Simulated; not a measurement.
# Calculated records

GaW3N (W3GaN antiperovskite): lattice stability ahead of a resistivity run. The structure is cubic, space group Pm-3m (No. 221). Conventional cell: a = 4.118 Å, b = 4.118 Å, c = 4.118 Å, α = 90.00°, β = 90.00°, γ = 90.00°. Nearest to Ga lie 12 W at 2.91 Å. Nearest to W lie 2 N at 2.06 Å. Nearest to N lie 6 W at 2.06 Å. Farther neighbours and most contacts between anions are not listed. The calculation used DFT PBE, scalar-relativistic, plane waves, PAW, with cutoff 420 eV, 6×6×6 k-mesh, Methfessel-Paxton occupations, smearing width 0.2 eV, 2×2×2 q-mesh in one of its runs. The phonon run of the rows without a label of their own is PBE, q 2×2×2, k 6×6×6. The softest mode on the q mesh is -60.9 cm⁻¹ at q = (0, 0, 0) and the highest frequency, solved or plainly interpolated is 768 cm⁻¹. It took 4 runs, 3.4 min in all on 4 threads of Arm Neoverse V1, shared host (the runs of this entry). The lattice is dynamically unstable at this level: a mode at q = (0, 0, 0) is imaginary, 60.9i cm⁻¹, so no harmonic coupling constant or resistivity is defined for this structure. These meshes are coarse, and single modes of a metal can move by tens of cm⁻¹ with the k mesh. Spin–orbit coupling, left out here, matters for W. The structure was built from a prototype and need not be the compound's stable phase. The program's warnings: vibrations at or below zero. No spin–orbit coupling, which matters for W. The structure is a hand-built model. The structure was built by hand as an ordered model, and its stability against other phases was not tested.

[Hosts, paths, dates, database ids (printed as entryN), source tags and the programs' standing remarks are cut or masked in the printed files.]
